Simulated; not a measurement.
# honeycomb BeO on Os(0001): work function and capacitance

Aim: how a film of honeycomb BeO changes the work function of Os(0001), and how thick it looks to a field.

Program: an electronic-structure code. Level of theory: plane-wave DFT, PBEsol-D3(BJ), built-in PAW. Results are calculated unless marked as measured.

Report form: the programs' logs are mostly left out.

## 1. Set-up

The cell holds 4 atoms: 4 Os. Its edges and angles: a = 2.680 Å, b = 2.680 Å, c = 24.606 Å, α = 90.0°, β = 90.0°, γ = 120.0°. Vacuum lies along c.

As a file:

```cif
data_structure
_symmetry_space_group_name_H-M 'P 1'
_symmetry_Int_Tables_number 1
_cell_length_a 2.6800
_cell_length_b 2.6800
_cell_length_c 24.6057
_cell_angle_alpha 90.000
_cell_angle_beta 90.000
_cell_angle_gamma 120.000
_cell_volume 153.05
loop_
_atom_site_label
_atom_site_type_symbol
_atom_site_fract_x
_atom_site_fract_y
_atom_site_fract_z
_atom_site_occupancy
Os1 Os 0.33333 0.66667 0.36577 1
Os2 Os 0.00000 0.00000 0.45526 1
Os3 Os 0.33333 0.66667 0.54474 1
Os4 Os 0.00000 0.00000 0.63423 1
```

## 2. The bare metal

The metal alone, strained to the film's lattice, gives the work function from which the change is counted. The dipole correction removes the false field that a one-sided slab makes across the periodic vacuum, so each face gets a flat vacuum level of its own.

Contents of input.yaml:

```yaml
crystal:
  lattice:
    - [2.68, 0.0, 0.0]
    - [-1.34, 2.3209480821, 0.0]
    - [0.0, 0.0, 24.6056653321]
  atoms:
    - { symbol: Os, position: [0.33333333, 0.66666667, 0.3657694226] }
    - { symbol: Os, position: [0.0, 0.0, 0.4552564742] }
    - { symbol: Os, position: [0.33333333, 0.66666667, 0.5447435258] }
    - { symbol: Os, position: [0.0, 0.0, 0.6342305774] }
kpoints:
  mp_grid: { grid: [18, 18, 1] }
hamiltonian:
  xc: pbesol
  dispersion: d3bj
scf:
  occupations: { method: fermi_dirac, width: 0.1 }
  convergence: { dr2_threshold: 1.0e-09 }
efield:
  axis: 3
  dipole_correction: true
  ramp_position: 0.97
  ramp_width: 0.06
relax:
  f_tol: 0.005
  max_steps: 90
  constraints: [{ sites: [0, 1] }]
output:
  write_potential: true
  write_density: true
  volumetric_format: npy
```

Command:

```bash
> dft run input.yaml --threads 4 --pin off --max-ram 12288MiB --backend cpu --events-out ev --progress --plain --runs-dir out
```

Wall time 23 s (4 threads of Arm Neoverse V1, shared host); peak memory 0.52 GiB; 90 s of CPU time.

The steps of the relaxation:

```csv
step,energy less that of the first step (eV),largest force component (eV/Å)
1,0.0000,1.2570
2,-0.0587,0.9441
3,-0.0851,0.0605
4,-0.0852,0.0012
```

The run keeps the 6 symmetry operations that it works with, so distortions that break them were not tested.

The atoms that moved most (Å):

```csv
atom,dx,dy,dz,length
Os4,0.000,0.000,-0.146,0.146
Os3,0.000,0.000,-0.047,0.047
```

Numbers from this step:

- energy at zero smearing: -45003.3952 eV
- work function, upper face: 5.512 eV
- work function, lower face: 5.559 eV
- dipole along the normal: 0.001631 e·Å
- step between the vacuum levels: -0.04746 eV

Running mean over 2.202 and then 2.9 Å of the planar mean; the ramp of the sawtooth is left out. Table of electron's electrostatic potential energy less the Fermi level by z:

```csv
z (Å),electron's electrostatic potential energy less the Fermi level (eV)
3.5,5.56
4.0,5.56
4.5,5.55
5.0,5.52
5.5,5.40
6.0,4.96
6.5,3.70
7.0,1.42
7.5,-1.54
8.0,-4.67
8.5,-7.73
9.0,-10.4
9.5,-12.2
10.0,-13.0
10.5,-13.3
11.0,-13.5
11.5,-13.6
12.0,-13.7
12.5,-13.8
13.0,-14.0
13.5,-14.0
14.0,-13.9
14.5,-13.6
15.0,-12.7
15.5,-10.7
16.0,-7.79
16.5,-4.55
17.0,-1.36
17.5,1.58
18.0,3.78
18.5,4.96
19.0,5.37
19.5,5.47
20.0,5.50
20.5,5.51
21.0,5.51
21.5,5.51
```

The relaxation took 4 steps and lowered the energy by 0.085 eV; the largest force on the free atoms ends at 0.0012 eV/Å.

The work function of the upper face is 5.51 eV.

## 3. Film on the metal, relaxed, 6 atoms, units 1

System of this step: 1 unit of honeycomb BeO on Os(0001). The cell holds 6 atoms: 4 Os, 1 O and 1 Be. Cell: a = 2.680 Å, b = 2.680 Å, c = 27.706 Å, α = 90.0°, β = 90.0°, γ = 120.0°. Regions: metal, 4 atoms (4 Os); film, 2 atoms (1 O and 1 Be). Vacuum lies along c.

The structure is relaxed first, because levels and dipoles at a surface follow the positions of the outer atoms.

input.yaml, the sections that differ from step 2:

```yaml
crystal:
  lattice:
    - [2.68, 0.0, 0.0]
    - [-1.34, 2.3209480821, 0.0]
    - [0.0, 0.0, 27.7056653321]
  atoms:
    - { symbol: Os, position: [0.33333333, 0.66666667, 0.3248433088] }
    - { symbol: Os, position: [0.0, 0.0, 0.4043176119] }
    - { symbol: Os, position: [0.33333333, 0.66666667, 0.483791915] }
    - { symbol: Os, position: [0.0, 0.0, 0.5632662181] }
    - { symbol: O, position: [0.33333334, 0.66666666, 0.6751566912] }
    - { symbol: Be, position: [0.0, 0.0, 0.6751566912] }
# kpoints, hamiltonian, scf, efield, relax, output: as in step 2
```

It took 41 s on 4 threads; peak memory 0.59 GiB.

This run has no spin polarisation, although Os can carry a moment.

Relaxation path:

```csv
step,energy less that of the first step (eV),largest force component (eV/Å)
1,0.0000,1.5196
2,-0.0872,1.0710
3,-0.1202,0.0733
4,-0.1213,0.0314
5,-0.1214,0.0026
```

Forces are held to the 6 operations that the run works with; a distortion that breaks them can't arise in this run.

The atoms that moved most (Å):

```csv
atom,dx,dy,dz,length
O5,0.000,0.000,0.152,0.152
Os4,0.000,0.000,-0.149,0.149
Be6,0.000,0.000,0.127,0.127
Os3,0.000,0.000,-0.046,0.046
```

Final coordinates:

```xyz
6
Lattice="2.6800 0.0000 0.0000 -1.3400 2.3209 0.0000 0.0000 0.0000 27.7057" Properties=species:S:1:pos:R:3
Os    0.0000    1.5473    9.0000
Os    0.0000    0.0000   11.2019
Os    0.0000    1.5473   13.3573
Os    0.0000    0.0000   15.4567
O     0.0000    1.5473   18.8579
Be    0.0000    0.0000   18.8326
```

This step gave:

| Property | Result |
| --- | --- |
| energy at zero smearing | -45657.6010 eV |
| work function, upper face | 4.992 eV |
| work function, lower face | 5.557 eV |
| dipole along the normal | 0.01940 e·Å |
| step between the vacuum levels | -0.5646 eV |

Running mean over 2.202 and then 2.9 Å of the planar mean; the ramp of the sawtooth is left out. Table of electron's electrostatic potential energy less the Fermi level by z:

```csv
z (Å),electron's electrostatic potential energy less the Fermi level (eV)
4,5.55
5,5.52
6,4.95
7,1.42
8,-4.67
9,-10.4
10,-13.0
11,-13.5
12,-13.7
13,-14.0
14,-14.0
15,-12.7
16,-8.12
17,-4.16
18,-2.57
19,-2.53
20,0.0133
21,3.38
22,4.90
23,4.99
24,4.99
```

The relaxation took 5 steps and lowered the energy by 0.12 eV; the largest force on the free atoms ends at 0.0026 eV/Å.

The work function is now 4.99 eV, -0.52 eV from the bare metal.

## 4. Single point, 6 atoms, units 1, field 0.1 V/Å

A sawtooth potential applies the field, turning back in the middle of the vacuum. With the dipole correction the typed value is the field outside the slab. The induced dipole is small, so the SCF threshold is tight.

Contents of input.yaml:

```yaml
crystal:
  lattice:
    - [2.68, 0.0, 0.0]
    - [-1.34, 2.3209480821, 0.0]
    - [0.0, 0.0, 27.7056653321]
  atoms:
    - { symbol: Os, position: [0.3333333333, 0.6666666667, 0.3248433088] }
    - { symbol: Os, position: [0.0, 0.0, 0.4043176119] }
    - { symbol: Os, position: [0.3333333333, 0.6666666667, 0.4821146448] }
    - { symbol: Os, position: [0.0, 0.0, 0.5578886163] }
    - { symbol: O, position: [0.3333333333, 0.6666666667, 0.6806512363] }
    - { symbol: Be, position: [0.0, 0.0, 0.6797396654] }
kpoints:
  mp_grid: { grid: [18, 18, 1] }
hamiltonian:
  xc: pbesol
  dispersion: d3bj
scf:
  occupations: { method: fermi_dirac, width: 0.1 }
  convergence: { dr2_threshold: 1.0e-10 }
efield:
  axis: 3
  dipole_correction: true
  ramp_position: 0.9562
  ramp_width: 0.0748
  amplitude: 0.1
output:
  write_potential: true
  write_density: true
  volumetric_format: npy
```

Wall time 14 s (4 threads); peak memory 0.62 GiB; 54 s of CPU time.

This step gave:

```
energy at zero smearing : -45657.6050 eV
dipole along the normal : 0.06058 e·Å
```

The dipole is 0.0606 e·Å.

## 5. Atoms held, 6 atoms, units 1, field -0.1 V/Å

input.yaml: that of step 4 with these lines changed.

```diff
@@ -25,3 +25,3 @@
   ramp_width: 0.0748
-  amplitude: 0.1
+  amplitude: -0.1
 output:
```

Run time: 14 s. Hardware: 4 threads; peak memory 0.62 GiB; 56 s of CPU time.

Numbers from this step:

```
energy at zero smearing : -45657.6012 eV
dipole along the normal : -0.02173 e·Å
```

The dipole is -0.0217 e·Å.

## 6. Response with the atoms held

This step: plane-wave DFT, PBEsol-D3(BJ), built-in PAW; a film on a metal in a field, atoms held.

The two fields give this film's response with the atoms held: the electronic part.

This step gave:

| Property | Result |
| --- | --- |
| equivalent conductor thickness p/(ε₀AE) | 11.97 Å |
| distance between the outer atoms | 9.858 Å |
| vacuum-equivalent thickness | -0.3930 Å |
| film thickness | 3.401 Å |

Local field over the applied field, running mean. From the potentials at -0.1 and 0.1 V/Å; running mean over 2.202 and then 2.9 Å. The local field over applied field by z:

```csv
z (Å),local field over applied field
4.5,0.986
5.0,0.966
5.5,0.922
6.0,0.845
6.5,0.733
7.0,0.593
7.5,0.439
8.0,0.292
8.5,0.170
9.0,0.0828
9.5,0.0306
10.0,0.00676
10.5,2.2e-4
11.0,-6.6e-4
11.5,-0.00186
12.0,-0.00273
12.5,-0.00279
13.0,-0.00205
13.5,-0.00112
14.0,-6.3e-4
14.5,0.00534
15.0,0.0237
15.5,0.0566
16.0,0.0997
16.5,0.146
17.0,0.187
17.5,0.219
18.0,0.249
18.5,0.292
19.0,0.358
19.5,0.452
20.0,0.571
20.5,0.699
21.0,0.814
21.5,0.902
22.0,0.957
22.5,0.984
23.0,0.995
23.5,0.998
```

The induced electron density oscillates, so the rows of the table below give means over windows of 0.5 Å about each position, cut where the curve ends. Its maxima inside the range that stand out by 2 % of the span (Å: e/Å³ per V/Å): 7.65: 0.00387, 8.95: 6.0e-4, 10.82: 2.0e-4, 11.69: 2.3e-4, 13.28: 2.0e-4, 15.15: 4.9e-4, 15.87: 8.2e-4, 18.04: 0.00243, 19.05: 4.9e-4. Its minima: 8.66: -8.6e-4, 9.38: -4.7e-4, 11.26: -2.3e-4, 12.84: -2.1e-4, 13.85: -1.6e-4, 15.44: -4.2e-4, 16.59: -0.00286, 18.61: -7.5e-4, 19.62: -0.00411.

Electrons, planar mean, per unit field. The induced electron density by z; means over each step:

```csv
z (Å),induced electron density (e/Å³ per V/Å)
4.5,2.4e-5
5.0,7.2e-5
5.5,1.9e-4
6.0,5.1e-4
6.5,0.00122
7.0,0.00247
7.5,0.00363
8.0,0.00296
8.5,-1.1e-4
9.0,1.8e-4
9.5,-2.0e-4
10.0,1.1e-5
10.5,7.7e-5
11.0,-1.7e-6
11.5,4.5e-5
12.0,6.6e-5
12.5,-5.2e-5
13.0,-7.5e-5
13.5,5.0e-5
14.0,-9.7e-5
14.5,-6.1e-5
15.0,2.2e-4
15.5,-8.5e-6
16.0,-1.6e-4
16.5,-0.00255
17.0,-0.00178
17.5,4.2e-4
18.0,0.00214
18.5,3.2e-4
19.0,-1.2e-4
19.5,-0.00330
20.0,-0.00341
20.5,-0.00173
21.0,-6.5e-4
21.5,-2.2e-4
22.0,-7.2e-5
22.5,-2.2e-5
23.0,-6.8e-6
23.5,-2.2e-6
```

By hand: between -0.1 and 0.1 V/Å the dipole changes by 0.08231 e·Å, a slope of 0.4115 e·Å²/V. A perfect conductor of thickness t has p = ε₀AEt, so t = 180.95 × 0.4115 / 6.220 = 11.97 Å (e/ε₀ = 180.95 V·Å, A in Å²).

From the metal's top layer to the film's top atom it is 3.4 Å, gap included. Seen from far outside, the potential is that of a bare conductor whose surface lies 0.39 Å over the top atom: the vacuum-equivalent thickness, -0.39 Å.

## 7. Field on, atoms free, 6 atoms, units 1, field 0.1 V/Å

This step: plane-wave DFT, PBEsol-D3(BJ), built-in PAW.

Now the atoms may follow the field. A weak field makes forces of meV/Å to tens of meV/Å, so the force tolerance is set well below the usual one.

input.yaml: that of step 5 with these lines changed.

```diff
@@ -25,3 +25,7 @@
   ramp_width: 0.0748
-  amplitude: -0.1
+  amplitude: 0.1
+relax:
+  f_tol: 0.001
+  max_steps: 60
+  constraints: [{ sites: [0, 1] }]
 output:
```

Wall time 32 s (4 threads); peak memory 0.58 GiB.

Step by step:

```csv
step,energy less that of the first step (eV),largest force component (eV/Å)
1,0.0000,0.0375
2,0.0000,0.0391
3,-0.0001,0.0015
4,-0.0001,0.0008
```

Relaxation step 2 was tried and not accepted.

Forces are held to the 6 operations that the run works with; a distortion that breaks them can't arise in this run.

Final coordinates:

```xyz
6
Lattice="2.6800 0.0000 0.0000 -1.3400 2.3209 0.0000 0.0000 0.0000 27.7057" Properties=species:S:1:pos:R:3
Os    0.0000    1.5473    9.0000
Os    0.0000    0.0000   11.2019
Os    0.0000    1.5473   13.3572
Os    0.0000    0.0000   15.4564
O     0.0000    1.5473   18.8490
Be    0.0000    0.0000   18.8279
```

Numbers from this step:

| Quantity | Value |
| --- | --- |
| energy at zero smearing | -45657.6051 eV |
| dipole along the normal | 0.06229 e·Å |

The relaxation took 4 steps and lowered the energy by 8.9e-5 eV; the largest force on the free atoms ends at 7.6e-4 eV/Å.

The dipole is 0.0623 e·Å.

## 8. Field on, atoms free, 6 atoms, units 1, field -0.1 V/Å

The opposite sign, again from the field-free geometry; the difference of the two cancels what relaxes without a field.

input.yaml: that of step 7 with these lines changed.

```diff
@@ -25,3 +25,3 @@
   ramp_width: 0.0748
-  amplitude: 0.1
+  amplitude: -0.1
 relax:
```

The job ended after 27 s (4 threads; peak memory 0.57 GiB).

The steps of the relaxation:

```csv
step,energy less that of the first step (eV),largest force component (eV/Å)
1,0.0000,0.0356
2,0.0000,0.0367
3,-0.0001,0.0004
```

Relaxation step 2 was tried and not accepted.

Forces are held to the 6 operations that the run works with; a distortion that breaks them can't arise in this run.

This step gave:

| Item | Value |
| --- | --- |
| energy at zero smearing | -45657.6013 eV |
| dipole along the normal | -0.02336 e·Å |

The relaxation took 3 steps and lowered the energy by 7.8e-5 eV; the largest force on the free atoms ends at 3.9e-4 eV/Å.

The dipole is -0.0234 e·Å.

## 9. Response with the atoms relaxed

This step: plane-wave DFT, PBEsol-D3(BJ), built-in PAW; a film on a metal in a field, atoms relaxed.

The two relaxed runs give the static response.

Numbers from this step:

- equivalent conductor thickness p/(ε₀AE): 12.46 Å
- distance between the outer atoms: 9.865 Å
- vacuum-equivalent thickness: -0.8723 Å
- film thickness: 3.408 Å

Local field over the applied field, running mean. From the potentials at -0.1 and 0.1 V/Å; running mean over 2.202 and then 2.9 Å. Table of local field over applied field by z:

```csv
z (Å),local field over applied field
4.5,0.986
5.0,0.966
5.5,0.922
6.0,0.845
6.5,0.733
7.0,0.593
7.5,0.440
8.0,0.292
8.5,0.170
9.0,0.0830
9.5,0.0308
10.0,0.00718
10.5,0.00116
11.0,1.6e-4
11.5,-0.00206
12.0,-0.00476
12.5,-0.00811
13.0,-0.00899
13.5,-0.00613
14.0,-0.00264
14.5,0.00465
15.0,0.0195
15.5,0.0250
16.0,-0.0683
16.5,-0.0652
17.0,0.0809
17.5,0.129
18.0,0.223
18.5,0.389
19.0,0.488
19.5,0.495
20.0,0.504
20.5,0.623
21.0,0.658
21.5,0.698
22.0,0.888
22.5,0.975
23.0,0.993
23.5,0.998
```

From the metal's top layer to the film's top atom it is 3.4 Å, gap included. Seen from far outside, the potential is that of a bare conductor whose surface lies 0.87 Å over the top atom: the vacuum-equivalent thickness, -0.87 Å.

(Part 1 of 3 ends here.)

[Logs are printed without paths, hosts, clocks, repeated set-up lines and the standing remarks that a program may print on its own settings, such as how far it seeks lower states.]

[Hosts, paths, dates, database ids (printed as entryN), source tags and the programs' standing remarks are cut or masked in the printed files.]

[Maps of the electrostatic potential energy from the program leave out the sawtooth potential of an applied field or a dipole correction, so their vacuum need not be flat; planar profiles and work functions include it.]
